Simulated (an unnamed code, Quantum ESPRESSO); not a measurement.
# blue phosphorene, 3×3 cell, one P replaced by C: simulated STM images, part 5 of 5

Aim: filled- and empty-state images of blue phosphorene, 3×3 cell, one P replaced by C in the Tersoff-Hamann picture.

Quantum ESPRESSO 7.5; plane-wave DFT, PBE, GBRV ultrasoft pseudopotentials; geometry and cross-check by the unnamed code with PAW datasets.

So far. Step 2 (Geometry from the unnamed code): The relaxation lowers the energy by 134 meV an atom. Step 4 (Electrostatic potential): A straight line through the vacuum has a slope of 3 meV/Å; the tail of the density may enter that fit.

## (10) Self-consistent run, with smearing = fd and degauss = 0.002

A sensitivity test on the input.

Level of this step: plane-wave DFT, PBE, GBRV ultrasoft pseudopotentials (Quantum ESPRESSO 7.5).

The input, scf.w0.in:

```
&control
  prefix = 'scf.w0'
  outdir = './out'
  pseudo_dir = './pseudo'
  calculation = 'scf'
  tprnfor = .true.
/
&system
  ibrav = 0
  nat = 18
  ntyp = 2
  ecutwfc = 40
  ecutrho = 200
  occupations = 'smearing'
  smearing = 'fd'
  degauss = 0.002
  nspin = 2
  starting_magnetization(2) = 0.17
/
&electrons
  conv_thr = 1e-07
  mixing_beta = 0.4
  electron_maxstep = 120
  mixing_mode = 'local-TF'
/
ATOMIC_SPECIES
  P   30.9738  p_pbe_v1.5.uspp.F.UPF
  C   12.0110  c_pbe_v1.2.uspp.F.UPF
CELL_PARAMETERS angstrom
  9.83999999997756 0.00000000000000 0.00000000000000
  -4.91999999998878 8.52168997321944 0.00000000000000
  0.00000000000000 0.00000000000000 16.24000000000000
ATOMIC_POSITIONS crystal
  P   0.216063408186 0.117269925147 0.463306424298
  P   0.216063408186 0.432126816372 0.463306424298
  P   0.223913404275 0.778623368804 0.466151384414
  P   0.554709964529 0.109419929058 0.466151384414
  P   0.558892899951 0.446113116642 0.464071295746
  P   0.554709964529 0.778623368804 0.466151384414
  P   0.901206516961 0.117269925147 0.463306424298
  P   0.887220216691 0.446113116642 0.464071295746
  P   0.887220216691 0.774440433382 0.464071295746
  C   0.111111111111 0.222222222222 0.489574052014
  P   0.107730240399 0.550004113924 0.540664042880
  P   0.107730240399 0.891059459809 0.540664042880
  P   0.442273873525 0.225603092934 0.540664042880
  P   0.442273873525 0.550004113924 0.540664042880
  P   0.444444444444 0.888888888889 0.543503980128
  P   0.783329219410 0.225603092934 0.540664042880
  P   0.777777777778 0.555555555556 0.542350397207
  P   0.783329219410 0.891059459809 0.540664042880
K_POINTS automatic
  3 3 1 0 0 0
```

Command:

```bash
> OMP_NUM_THREADS=1 mpirun -n 4 pw.x -nk 1 -in scf.w0.in > scf.w0.out
```

The program printed:

```text
[banner, memory and clock lines left out]
Program PWSCF v.7.5 starts
[citation notice left out]

[...]
Message from routine setup:
[...]
bravais-lattice index     =            0
     lattice parameter (alat)  =      18.5949  a.u.
     unit-cell volume          =    9189.7449 (a.u.)^3
     number of atoms/cell      =           18
     number of atomic types    =            2
     number of electrons       =        89.00
     number of Kohn-Sham states=           54
     kinetic-energy cutoff     =      40.0000  Ry
     charge density cutoff     =     200.0000  Ry
     scf convergence threshold =      1.0E-07
     mixing beta               =       0.4000
     number of iterations used =            8  local-TF  mixing
     Exchange-correlation= SLA  PW   PBE  PBE
                           (   1   4   3   4   0   0   0)

[...]
PseudoPot. # 1 for P  read from file:
     ./pseudo/p_pbe_v1.5.uspp.F.UPF
     Pseudo is Ultrasoft + core correction, Zval =  5.0
     Generated by new atomic code, or converted to UPF format
     Using radial grid of  903 points,  6 beta functions with:
                l(1) =   0
                l(2) =   0
                l(3) =   1
                l(4) =   1
                l(5) =   2
                l(6) =   2
     Q(r) pseudized with  8 coefficients,  rinner =    1.300   1.300   1.300
                                                       1.300   1.300

     PseudoPot. # 2 for C  read from file:
     ./pseudo/c_pbe_v1.2.uspp.F.UPF
     Pseudo is Ultrasoft + core correction, Zval =  4.0
     Generated by new atomic code, or converted to UPF format
     Using radial grid of  721 points,  4 beta functions with:
                l(1) =   0
                l(2) =   0
                l(3) =   1
                l(4) =   1
     Q(r) pseudized with  8 coefficients,  rinner =    1.100   1.100   1.100

     atomic species   valence    mass     pseudopotential
     P                 5.00    30.97380     P ( 1.00)
     C                 4.00    12.01100     C ( 1.00)

     Starting magnetic structure
     atomic species   magnetization
     P               0.000
     C               0.170

      6 Sym. Ops. (no inversion) found ( 4 have fractional translation)

[...]
number of k points=     3  Fermi-Dirac smearing, width (Ry)=  0.0020
[...]
Dense  grid:   438871 G-vectors     FFT dimensions: (  90,  90, 144)

     Smooth grid:   314151 G-vectors     FFT dimensions: (  75,  75, 125)

     Generating pointlists ...
     new r_m :   0.0771 (alat units)  1.4334 (a.u.) for type    1
     new r_m :   0.0771 (alat units)  1.4334 (a.u.) for type    2

     Initial potential from superposition of free atoms

     starting charge      88.9972, renormalised to      89.0000

     negative rho (up, down):  4.530E-04 3.664E-04
     Starting wfcs are   72 randomized atomic wfcs

     Self-consistent Calculation

     iteration #  1     ecut=    40.00 Ry     beta= 0.40
     Davidson diagonalization with overlap
     ethr =  1.00E-02,  avg # of iterations =  3.0

     Threshold (ethr) on eigenvalues was too large:
     Diagonalizing with lowered threshold

     Davidson diagonalization with overlap
     ethr =  6.87E-04,  avg # of iterations =  1.8

     negative rho (up, down):  2.184E-05 1.847E-05

     total energy              =    -275.11290612 Ry
     estimated scf accuracy    <       0.61712341 Ry

     total magnetization       =     0.77 Bohr mag/cell
     absolute magnetization    =     0.84 Bohr mag/cell

     iteration #  2     ecut=    40.00 Ry     beta= 0.40
[...]
negative rho (up, down):  1.576E-07 1.279E-07

[...]
total energy              =    -275.07073017 Ry
     estimated scf accuracy    <       0.22812755 Ry

     total magnetization       =     0.78 Bohr mag/cell
     absolute magnetization    =     0.85 Bohr mag/cell

     iteration #  3     ecut=    40.00 Ry     beta= 0.40
[...]
total energy              =    -275.09477109 Ry
     estimated scf accuracy    <       0.02855680 Ry

     total magnetization       =     0.78 Bohr mag/cell
     absolute magnetization    =     0.86 Bohr mag/cell

     iteration #  4     ecut=    40.00 Ry     beta= 0.40
[...]
total energy              =    -275.09792698 Ry
     estimated scf accuracy    <       0.00609672 Ry

     total magnetization       =     0.80 Bohr mag/cell
     absolute magnetization    =     0.90 Bohr mag/cell

     iteration #  5     ecut=    40.00 Ry     beta= 0.40
[...]
total energy              =    -275.09817875 Ry
     estimated scf accuracy    <       0.00182149 Ry

     total magnetization       =     0.81 Bohr mag/cell
     absolute magnetization    =     0.92 Bohr mag/cell

     iteration #  6     ecut=    40.00 Ry     beta= 0.40
[...]
total energy              =    -275.09794905 Ry
     estimated scf accuracy    <       0.00249974 Ry

     total magnetization       =     0.81 Bohr mag/cell
     absolute magnetization    =     0.94 Bohr mag/cell

[...]
iteration # 11     ecut=    40.00 Ry     beta= 0.40
[...]
negative rho (up, down):  5.074E-04 5.212E-04

[...]
total energy              =    -275.09910007 Ry
     estimated scf accuracy    <       0.00001274 Ry

     total magnetization       =     0.86 Bohr mag/cell
     absolute magnetization    =     1.00 Bohr mag/cell

     iteration # 12     ecut=    40.00 Ry     beta= 0.40
[...]
negative rho (up, down):  6.323E-04 6.468E-04

[...]
total energy              =    -275.09910275 Ry
     estimated scf accuracy    <       0.00000138 Ry

     total magnetization       =     0.86 Bohr mag/cell
     absolute magnetization    =     1.00 Bohr mag/cell

     iteration # 13     ecut=    40.00 Ry     beta= 0.40
[...]
negative rho (up, down):  6.283E-04 6.433E-04

[...]
total energy              =    -275.09910337 Ry
     estimated scf accuracy    <       0.00000060 Ry

     total magnetization       =     0.86 Bohr mag/cell
     absolute magnetization    =     1.00 Bohr mag/cell

     iteration # 14     ecut=    40.00 Ry     beta= 0.40
[...]
negative rho (up, down):  6.376E-04 6.533E-04

     Magnetic moment per site  (integrated on atomic sphere of radius R)
     atom   1 (R=0.077)  charge=  1.4734  magn=  0.0129
     atom   2 (R=0.077)  charge=  1.4734  magn=  0.0129
     atom   3 (R=0.077)  charge=  1.4676  magn= -0.0011
     atom   4 (R=0.077)  charge=  1.4676  magn= -0.0011
     atom   5 (R=0.077)  charge=  1.4770  magn=  0.0030
     atom   6 (R=0.077)  charge=  1.4676  magn= -0.0011
     atom   7 (R=0.077)  charge=  1.4734  magn=  0.0129
     atom   8 (R=0.077)  charge=  1.4770  magn=  0.0030
     atom   9 (R=0.077)  charge=  1.4770  magn=  0.0030
     atom  10 (R=0.077)  charge=  2.6394  magn=  0.2322
     atom  11 (R=0.077)  charge=  1.4671  magn=  0.0117
     atom  12 (R=0.077)  charge=  1.4671  magn=  0.0117
     atom  13 (R=0.077)  charge=  1.4671  magn=  0.0117
     atom  14 (R=0.077)  charge=  1.4671  magn=  0.0117
     atom  15 (R=0.077)  charge=  1.4764  magn=  0.0013
     atom  16 (R=0.077)  charge=  1.4671  magn=  0.0117
     atom  17 (R=0.077)  charge=  1.4778  magn=  0.0015
     atom  18 (R=0.077)  charge=  1.4671  magn=  0.0117

[...]
End of self-consistent calculation

 ------ SPIN UP ------------

          k = 0.0000 0.0000 0.0000 ( 39331 PWs)   bands (ev):

   -17.4185 -16.3218 -15.5143 -15.5031 -15.5031 -15.3125 -15.3125 -13.1506
   -12.8298 -12.8298 -12.6509 -10.5925 -10.5925 -10.2150 -10.1157 -10.1030
   -10.1030  -9.1558  -8.5333  -8.5333  -7.2083  -7.1170  -7.1170  -6.8717
    -6.8536  -6.8536  -5.9943  -5.9943  -4.9825  -4.9682  -4.9682  -4.9392
    -4.9335  -4.7321  -4.6045  -4.6045  -3.5519  -3.4940  -3.4940  -3.4081
    -3.4018  -3.4018  -3.1630  -3.1630  -2.5395  -1.3273  -1.2623  -1.2623
    -1.0781  -1.0781  -0.8167  -0.5948  -0.5948   0.5628

          k = 0.0000 0.3849 0.0000 ( 39272 PWs)   bands (ev):

   -17.2863 -16.6068 -16.0661 -15.7809 -15.0822 -14.7011 -14.4099 -13.9841
   -13.7531 -12.0156 -11.9216 -11.8415 -11.1181 -11.0968  -9.7362  -9.5926
    -9.3464  -8.7890  -8.0666  -7.9250  -7.1411  -6.9634  -6.9201  -6.7380
    -6.7040  -6.4048  -6.2507  -6.1867  -5.7570  -5.7323  -5.5723  -5.5231
    -5.3892  -4.7921  -4.6045  -4.1902  -4.0717  -4.0369  -3.8218  -3.6590
    -3.5477  -3.3340  -3.1303  -3.0770  -2.2146  -1.1221  -0.6999  -0.5161
    -0.4683  -0.3106  -0.1930   0.0274   0.1965   0.2848

[...]
the Fermi energy is    -2.0872 ev

!    total energy              =    -275.09910361 Ry
     estimated scf accuracy    <       0.00000004 Ry
     smearing contrib. (-TS)   =      -0.00048166 Ry
     internal energy E=F+TS    =    -275.09862195 Ry

     The total energy is F=E-TS. E is the sum of the following terms:
     one-electron contribution =   -1098.25469051 Ry
     hartree contribution      =     562.76774191 Ry
     xc contribution           =    -103.39073217 Ry
     ewald contribution        =     363.77905883 Ry

     total magnetization       =     0.86 Bohr mag/cell
     absolute magnetization    =     1.00 Bohr mag/cell

     convergence has been achieved in  14 iterations

     negative rho (up, down):  6.376E-04 6.533E-04

     Forces acting on atoms (cartesian axes, Ry/au):

     atom    1 type  1   force =     0.00129558   -0.00074800   -0.00012390
     atom    2 type  1   force =     0.00000000    0.00149600   -0.00012390
     atom    3 type  1   force =     0.00017048    0.00009843    0.00022993
     atom    4 type  1   force =     0.00000000   -0.00019685    0.00022993
     atom    5 type  1   force =    -0.00017669   -0.00010201    0.00018949
     atom    6 type  1   force =    -0.00017048    0.00009843    0.00022993
     atom    7 type  1   force =    -0.00129558   -0.00074800   -0.00012390
     atom    8 type  1   force =     0.00017669   -0.00010201    0.00018949
     atom    9 type  1   force =     0.00000000    0.00020402    0.00018949
     atom   10 type  2   force =     0.00000000   -0.00000000    0.00118310
     atom   11 type  1   force =     0.00029715   -0.00016744   -0.00026429
     atom   12 type  1   force =     0.00000357    0.00034106   -0.00026429
     atom   13 type  1   force =    -0.00029358   -0.00017362   -0.00026429
     atom   14 type  1   force =    -0.00029715   -0.00016744   -0.00026429
     atom   15 type  1   force =     0.00000000    0.00000000   -0.00033034
     atom   16 type  1   force =     0.00029358   -0.00017362   -0.00026429
     atom   17 type  1   force =     0.00000000   -0.00000000   -0.00015356
     atom   18 type  1   force =    -0.00000357    0.00034106   -0.00026429

     Total force =     0.003149     Total SCF correction =     0.000340
     SCF correction compared to forces is large: reduce conv_thr to get better values

[...]
```

Beside the run it was changed from:

```tsv
quantity	this run	unchanged run	difference
free energy (eV)	-3742.914	-3742.921	0.0071
SCF iterations	14	14
```

The free energy moves by +0.39 meV an atom.

The free energy holds the smearing's entropy term, so it moves with degauss by construction.

## (11) Outcome

* corrugation, -1 to 0 eV, current set at 3.5 Å: 1.40 Å
* corrugation, 0 to 1 eV, current set at 2.5 Å: 0.82 Å
* corrugation, 0 to 1 eV, current set at 3.5 Å: 0.91 Å
* corrugation, -0.4 to 0.4 eV, current set at 3.5 Å: 1.36 Å

**Reading.** The largest range of heights, 1.40 Å, belongs to the window -1 to 0 eV. For filled states (-1 to 0 eV) the brightest point lies 0.4 Å, in the plane, from a top P atom, and the map's contrast (largest over least) is 30. For empty states (0 to 1 eV) the brightest point lies 0.4 Å, in the plane, from a top P atom, and the map's contrast (largest over least) is 9.2. Corrugations from the two codes differ by at most 0.04 Å. The images are Tersoff-Hamann maps for an s-wave tip at heights below those of a real microscope, with no tip-induced band bending.

[Logs are printed without paths, hosts, clocks, repeated set-up lines and the standing remarks that a program may print on its own settings, such as how far it seeks lower states.]

[Hosts, paths, dates, database ids (printed as entryN), source tags and the programs' standing remarks are cut or masked in the printed files.]

[Maps of the electrostatic potential energy from the unnamed code leave out the sawtooth potential of an applied field or a dipole correction, so their vacuum need not be flat; planar profiles and work functions include it.]
